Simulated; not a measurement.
# A ladder of settings on random rutile alloy of IrO2 and SiO2 (96 atoms), part 2 of 2

One fixed geometry of random rutile alloy of IrO2 and SiO2 (96 atoms) is solved on a ladder of settings. A setting counts as converged where the r.m.s. difference of forces stays under 1 % of the r.m.s. force.

Kohn-Sham DFT, PBE, PAW (set soft_2), plane waves.

The cell: 20 Si, 64 O and 12 Ir. The host structure and its lattice constant were typed by rule, without a check against the phase diagram. The main run has no spin polarisation. No spin–orbit coupling is included.

So far. Step 10 (K-mesh 3×3×2): Forces differ from the reference by 20 meV/Å r.m.s., 0.56 % of their size, within a tolerance of 1 %; the energy by +0.23 meV/atom. It took 3.1 min and 15 cycles; the reference's time can't be set against it, since the two runs asked for unlike analyses. Step 11 (Other settings): Forces differ from the reference by 184 meV/Å r.m.s., 5.1 % of their size; the pressure by -16 GPa.

**13. The reference in detail**

With the settings judged, the reference run is read for its physics.

Neighbours are counted within 2.16 Å (O-Si), 2.48 Å (O-Ir).

Length of the force by element and coordination:

```
element  coordination  atoms  mean length of the force (eV/Å)  spread  least  most
     Ir           all     12                             9.58    4.89   3.21  17.7
      O           all     64                             4.76    3.32  0.423  17.7
      O             2      1                             5.13       0   5.13  5.13
      O             3     63                             4.75    3.35  0.423  17.7
     Si           all     20                             2.98    1.82  0.979  7.98
     Si             5      1                             3.35       0   3.35  3.35
     Si             6     19                             2.96    1.86  0.979  7.98
```

Intrinsic-atomic-orbital charges by element and coordination:

```
element  coordination  atoms  mean charge (e)  spread   least    most
     Ir           all     12             1.44  0.0829    1.33    1.64
      O           all     64           -0.750  0.0668  -0.821  -0.585
      O             2      1           -0.790       0  -0.790  -0.790
      O             3     63           -0.750  0.0671  -0.821  -0.585
     Si           all     20             1.53  0.0355    1.47    1.60
     Si             5      1             1.55       0    1.55    1.55
     Si             6     19             1.53  0.0361    1.47    1.60
```

States in the cell by windows of 1 eV, zero at the Fermi level; the larger projections on atomic orbitals stand beside the total:

```
from (eV)  to (eV)  total   O p  Ir d  Si p
      -10       -9   37.2  24.3   7.0   2.7
       -9       -8   40.7  28.3   6.0   3.4
       -8       -7   43.6  32.1   5.4   3.3
       -7       -6   46.6  36.6   4.5   3.1
       -6       -5   51.2  43.0   4.0   2.0
       -5       -4   52.5  46.0   3.6   1.1
       -4       -3   43.8  39.4   2.7   0.4
       -3       -2   23.9  17.4   5.4   0.2
       -2       -1   30.1   9.7  18.8   0.4
       -1        0   23.6   9.2  13.3   0.3
        0        1   11.2   4.7   6.1   0.1
        1        2    0.0   0.0   0.0   0.0
        2        3    9.7   1.9   3.8   0.4
        3        4   22.8   5.6   8.6   1.3
        4        5   25.9   7.7   7.3   2.2
```

The curve was stored every 0.100 eV, coarse against its broadening of 0.08 eV, so these counts are rough.

Between -26 and -10 eV lie 179 more states.

The stored curve holds about 573 of the 668 electrons; the rest, give or take the few that broadening carries across the Fermi level, lie in deeper levels below its range.

The levels nearest the highest filled one (over half full), pooled over k-points and spins:

```
level less the highest filled one (eV)  occupation
                               -0.0622        1.90
                               -0.0565        1.88
                               -0.0345        1.73
                               -0.0326        1.71
                               -0.0215        1.59
                                     0        1.24
                                0.0293        0.67
                                0.0296       0.666
                                0.0486       0.378
                                0.0738       0.157
                                0.0946       0.071
                                0.0989        0.06
```

ELF in the ab plane at fractional z = 0.001, with atoms of Si and O and Ir within 0.2 Å of it. It is the smooth field of the valence electrons, not physical close to the nuclei.

Ten even steps from '_' (0.02) to '@' (0.84), each cell a mean:
```
....::..____..==++**==........______..==******--
::::::..____++%%@@@@@@++......______++@@@@@@@@**
......____::%%@@##%%@@**::..______..##@@##%%@@**
__________::##%%==##@@++..________..##%%==##@@**
______......==%%%%@@@@==______......==%%%%@@@@++
__..**##**--..==%%%%**..__..++##**--..==##%%**..
__++@@@@%%##--..::::______==@@@@%%##--..::::..__
..##@@##++%%**..______....++@@**++%%**..________
..**@@##**@@**..____::--::--@@####@@##..________
::**@@@@@@@@==____::==##**::++@@@@@@++______..::
..++####**==..__..==##%%##++::--++==..____..::..
::::--::..______..==%%**++##++::..______..::....
::..::..____::++==--++**##%%**::____..==++++==::
..::::..__::%%@@@@**::++%%**--..____**@@@@@@%%==
::::..____==@@%%**@@++--==--..____::%%@@##%%@@**
..________==%%##++%%##::....______::##%%++%%@@++
__________..**%%%%@@##..__________..==%%%%@@%%==
__..--==--..::++####--____..--==--....++####++..
__++@@@@%%++....::..______==%%@@%%++....::..____
::%%@@##%%%%==__________::##@@####%%==__________
--%%@@++##@@++________..--%%@@++**@@**________..
::##@@@@@@%%==______....--%%@@@@@@@@**______....
..--##%%%%++..____........**%%%%%%##::____..::..
--..::--::..______......::..----::..______..::..
```
Columns run along a (8.6 Å), rows up along b (8.6 Å). Atoms in or near the plane, at fractional coordinates: Si at (0.02, 0.02), O at (0.15, 0.14), O at (0.34, 0.36), Si at (0.00, 0.49), O at (0.16, 0.66), O at (0.35, 0.85), Si at (0.50, 0.00), O at (0.65, 0.14), O at (0.84, 0.35), Ir at (0.49, 0.51), O at (0.66, 0.66), O at (0.85, 0.85).

Electrostatic potential energy in the ab plane at fractional z = 0.001, with atoms of Si and O and Ir within 0.2 Å of it. With pseudopotentials it is smooth inside the atoms' cores, unlike the true potential.

Ten even steps from '_' (-47 eV) to '@' (18 eV), each cell a mean:
```
..::++%%@@@@@@@@@@%%==____::**%%@@@@@@@@@@@@##--
++**%%@@@@@@@@%%####**==--++%%@@@@@@@@%%**##%%##
%%%%@@@@@@@@@@++::--######%%@@@@@@@@@@++::--##@@
@@@@@@@@@@@@%%--__::**@@@@@@@@@@@@@@%%==..::**@@
@@@@@@@@@@@@%%++--==%%@@@@@@@@@@@@@@@@**--==%%@@
@@@@@@@@%%@@%%%%%%%%@@@@@@@@@@@@%%%%@@@@%%@@@@@@
@@@@%%++==##%%@@@@@@@@@@@@@@%%++==**%%@@@@@@@@@@
@@@@**::..==%%@@@@@@@@@@@@@@**::..==%%@@@@@@@@@@
@@@@**::::++@@@@@@@@%%%%%%%%**::::++@@@@@@@@@@@@
##%%%%****%%@@@@@@%%**----++##****%%@@@@@@@@%%##
::==##@@@@@@@@@@@@##::____..++%%@@@@@@@@@@%%++::
__..**%%@@@@@@@@@@**..______++%%@@@@@@@@@@##--__
__::**%%@@@@@@@@%%**..____..**%%@@@@@@@@@@##--__
::==##@@@@@@@@##++**++::::==##@@@@@@@@%%####**--
##%%%%@@@@@@##--..--######%%@@@@@@@@%%==::--####
@@@@@@@@@@@@**::..--%%@@@@@@@@@@@@@@%%--..--##@@
@@@@@@@@@@@@%%++==**@@@@@@@@@@@@@@@@%%++--++%%@@
@@@@@@@@@@%%%%%%%%@@@@@@@@@@@@@@@@@@@@%%%%@@@@@@
@@@@%%**##%%%%@@@@@@@@@@@@@@@@####%%@@@@@@@@@@@@
@@%%++::::**%%@@@@@@@@@@@@@@**::::**@@@@@@@@@@@@
####--..::**@@@@@@@@@@%%%%%%==....++@@@@@@@@@@%%
--====--==%%@@@@@@%%##****##**====##@@@@@@@@##++
__..==##%%@@@@@@@@%%++::..--##%%%%@@@@@@@@%%**::
____--##@@@@@@@@@@##--____..**%%@@@@@@@@@@%%++__
```
Columns run along a (8.6 Å; values clipped at the 3rd and 97th percentile), rows up along b (8.6 Å). Atoms in or near the plane, at fractional coordinates: Si at (0.02, 0.02), O at (0.15, 0.14), O at (0.34, 0.36), Si at (0.00, 0.49), O at (0.16, 0.66), O at (0.35, 0.85), Si at (0.50, 0.00), O at (0.65, 0.14), O at (0.84, 0.35), Ir at (0.49, 0.51), O at (0.66, 0.66), O at (0.85, 0.85).

Mean intrinsic-atomic-orbital charges: Ir +1.44, O -0.75, Si +1.53 e. Within 0.4 eV of the Fermi level the largest share is Ir d (55 % of the projected weight).

**14. Distances and neighbours**

These statistics describe the geometry on which the runs were made.

Density 7.67 g/cm³, 8.772 Å³ an atom.

Pair distribution functions g(r), in bins of 0.2 Å:

```
r (Å)  total   O-O  O-Si  O-Ir  Si-Si  Si-Ir  Ir-Ir
 1.50   0.06  0.00  0.21  0.00   0.00   0.00   0.00
 1.70   1.25  0.00  2.86  2.75   0.00   0.00   0.00
 1.90   2.44  0.00  5.41  5.62   0.00   0.00   0.00
 2.10   0.36  0.07  0.75  0.72   0.00   0.00   0.00
 2.30   0.30  0.68  0.00  0.00   0.00   0.00   0.00
 2.50   1.22  2.75  0.00  0.00   0.00   0.00   0.00
 2.70   1.74  3.73  0.00  0.00   0.23   1.12   0.60
 2.90   0.68  1.10  0.00  0.00   2.06   1.33   1.67
 3.10   0.73  0.84  0.66  0.57   0.86   0.42   1.44
 3.30   1.58  0.23  2.08  2.27   5.15   4.04   5.91
 3.50   0.77  0.20  1.04  0.98   2.10   2.31   1.56
 3.70   0.78  0.73  1.07  0.95   0.00   0.11   0.00
 3.90   0.83  0.22  1.62  1.65   0.00   0.00   0.00
 4.10   0.66  0.66  0.71  0.70   0.78   0.32   0.27
 4.30   1.79  1.52  2.18  2.19   0.72   1.81   1.51
 4.50   1.11  1.25  1.13  1.16   0.67   0.28   0.24
 4.70   0.96  2.12  0.04  0.06   0.00   0.00   0.00
 4.90   0.60  1.05  0.30  0.18   0.07   0.34   0.20
 5.10   1.29  1.01  1.15  1.25   2.87   3.03   1.96
 5.30   1.25  1.02  1.05  0.96   2.94   3.15   3.35
 5.50   1.06  0.91  1.43  1.48   0.17   0.14   0.00
 5.70   0.58  0.27  0.87  0.92   0.31   0.77   0.29
 5.90   0.43  0.35  0.53  0.56   0.29   0.36   0.26
 6.10   0.91  1.46  0.39  0.40   0.81   0.68   0.75
 6.30   0.91  0.58  1.49  1.37   0.09   0.21   0.00
 6.50   1.46  1.17  2.02  2.07   0.35   0.23   0.00
 6.70   1.61  2.04  1.18  1.22   1.38   1.61   1.86
 6.90   1.10  1.06  0.77  0.82   2.71   2.44   2.44
```

Bonds by pair of elements; cutoffs follow the first minimum of g(r), held within bounds set by covalent radii, and pairs that aren't listed don't count as bonded:

```
pair A-B  cutoff (Å)  bonds  mean length (Å)  spread (Å)  shortest (Å)  B about A  A about B
    O-Si        2.16    119             1.85       0.101          1.56       1.86       5.95
    O-Ir        2.48     72             1.87       0.104          1.61       1.12          6
```

How many atoms have how many bonded neighbours:

```
element  mean  2   3  5   6
     Ir     6  0   0  0  12
      O  2.98  1  63  0   0
     Si  5.95  0   0  1  19
```

Bond angles (no mean is given where the spread exceeds 20°):

```
  angle  count  mean (°)  spread (°)
 O-Si-O    295         -           -
 O-Ir-O    180         -           -
Ir-O-Si     83       120        14.6
Si-O-Si     77       120        13.6
Ir-O-Ir     30       120        14.7
```

Oxygen atoms by the number of network formers (Si, P, Ge, B, Al, As, Ga) bound to them:

```
network formers bound to O  O atoms  per cent
                         0        4       6.2
                         1       19      29.7
                         2       23      35.9
                         3       18      28.1
```

Network units: each former by its oxygen neighbours and how many of them bridge to another former:

```
former  O neighbours  bridging O  atoms
    Si             5           4      1
    Si             6           4      7
    Si             6           5      4
    Si             6           6      8
```

Bond length by coordination (bonds to H left out):

```
element  coordination  atoms  mean bond length (Å)
      O             2      1                  1.78
      O             3     63                  1.86
     Si             5      1                  1.82
     Si             6     19                  1.85
```

Rings of the network by King's shortest-path rule, up to 12 atoms, one path for each pair of neighbours; H, halogens, alkali and alkaline-earth atoms are left out, and the last column divides by all other atoms, bonded or not:

```
ring size (atoms)  rings  per network atom
                4     32             0.333
                6    124              1.29
                8     94             0.979
               10      2             0.021
```

For some of the pairs, g(r) has its first main peak near 2.63 Å (O-O), 1.83 Å (O-Si) and 1.86 Å (O-Ir). Counting bonds as in the table, all Ir atoms have 6, 98 % of O atoms have 3 and 95 % of Si atoms have 6 bonded neighbours. Counting bonds to Si alone, not to Ir, 36 % of the oxygens join two of these atoms and 30 % one; 28 % join three; 6 % join none. The commonest Si unit has 6 oxygens, 6 of them shared with other formers (8 of 20 atoms). Rings of 6 atoms are the most common (49 % of those counted); sizes run from 4 to 10.

The surroundings of Si26, which has 5 bonded neighbours where the commonest count for Si is 6, nearest first, numbered as they follow in the input and with coordinates relative to it.

```
atom      x      y      z  distance (Å)  bonds  intrinsic-atomic-orbital charge (e)     Fx     Fy  Fz (eV/Å)
Si26   0.00   0.00   0.00          0.00      5                                 1.55  -1.36   2.04       2.28
 O27  -0.90  -0.63  -1.29          1.70      3                                -0.79  -0.48  -1.25      -1.37
 O30   1.27  -1.13   0.05          1.70      3                                -0.71  -5.58   5.42       7.42
 O28   0.76   0.96  -1.29          1.78      3                                -0.80  -0.04   0.64      -1.17
 O33  -1.04  -0.74   1.49          1.96      3                                -0.81   2.61   1.54       0.01
 O34   0.76   0.97   1.54          1.97      3                                -0.80  -0.85  -0.97      -0.53
 O29  -1.53   1.54   0.01          2.17      2                                -0.79   3.81  -2.66      -2.19
Si44  -0.13   0.18  -2.85          2.85      6                                 1.52  -0.86  -0.51       3.71
Ir73   1.99  -1.96  -1.27          3.07      6                                 1.49   8.48  -5.30      -7.28
Si32  -0.11   0.13   3.07          3.08      6                                 1.51  -0.55  -1.03      -3.43
  O5  -1.36  -2.81   0.17          3.13      3                                -0.78  -1.07  -1.34      -1.68
 O48   1.27  -1.18  -2.62          3.14      3                                -0.69  -5.42   4.85      -9.98
 O77   2.81   1.47   0.07          3.18      3                                -0.79   1.76  -1.13       0.72
```

The column of bonds counts only the pairs O-Si within 2.16 Å, O-Ir within 2.48 Å; other neighbours, such as metal atoms beside each other in a compound, aren't counted, and periodic images can show an atom twice.

**15. Outcome**

```json
{
 "free energy per atom": "-2002.4504 eV/atom",
 "density": "7.675 g/cm³",
 "pressure": "33.43 GPa",
 "r.m.s. force component": "3.627 eV/Å",
 "wall time of the 10 DFT runs": "13 min"
}
```

Tightening the reference moves its forces by 0.058 % with a cutoff of 600 eV, 0.56 % with the k-mesh 3×3×2 and 8.0e-4 % with the preset high at the same cutoff, within the tolerance. Of the other numerical variants, support functions medium (0.077 %) stays within 1 % of the reference; Γ point alone (2.3 %) lies over 1 %. Among the changes of functional, dispersion, potentials or spin set against this reference that can be judged, functional PBEsol moves the forces most, by 114 meV/Å r.m.s. (3.1 %). Left aside here: hamiltonian.xc = "lda", scf.mixing.algorithm = "msr1" and scf.mixing.beta = 0.2 (184 meV/Å). At 96 atoms the run with support functions medium takes roughly 2.2 times the time of plane waves (whose run also made extra analyses, so the like-for-like ratio is larger), in 16 SCF cycles against 15. In energy the support functions at preset levels lie below plane waves at 420 eV. Their grid holds more waves than that cutoff, so part of the difference is likely the reference's own basis error.

12 levels are partly filled, by over 2 % (on the run's k-points): no clear gap opens at this level. Counting bonds as in the table, all Ir atoms have 6, 98 % of O atoms have 3 and 95 % of Si atoms have 6 bonded neighbours.

**Limits.** The geometry was built by rule, was displaced at random and isn't relaxed at this level: its force components are 3.6 eV/Å r.m.s. The stress is far from hydrostatic: its diagonal is 28.2, 28.6, 43.5 GPa, compression counted positive. The pressure of 33 GPa belongs to a cell and atoms that aren't relaxed at this level.

Wall times in the study that this comes from, which may hold more runs than are used here (Si5Ir3O16, 96 atoms), all on 8 threads of Arm Neoverse V2, shared host:

| run | level | k-mesh | cutoff | runs | wall time |
| --- | --- | --- | --- | --- | --- |
| SCF and DOS | PBE | 2×2×1 | 420 eV | 2 | 45 to 46 s each |
| SCF and DOS | PBEsol | 2×2×1 | 420 eV | 1 | 40 s |
| SCF and DOS (altered settings) | PBE | 1×1×1 | 420 eV | 1 | 9.3 s |
| SCF and DOS | PBE+D3(BJ) | 2×2×1 | 420 eV | 1 | 41 s |
| SCF and DOS | PBE | 2×2×1 | 930 eV | 1 | 3.5 min |
| SCF | PBE, medium-accuracy support functions | 2×2×1 | 464 eV | 1 | 1.7 min |
| SCF and DOS | PBE | 2×2×1 | 600 eV | 1 | 66 s |
| SCF and DOS | PBE | 3×3×2 | 420 eV | 1 | 3.1 min |
| SCF and DOS | LDA | 2×2×1 | 420 eV | 1 | 46 s |

[Logs are printed without paths, hosts, clocks, repeated set-up lines and the standing remarks that a program may print on its own settings, such as how far it seeks lower states.]

[Hosts, paths, dates, database ids (printed as entryN), source tags and the programs' standing remarks are cut or masked in the printed files.]
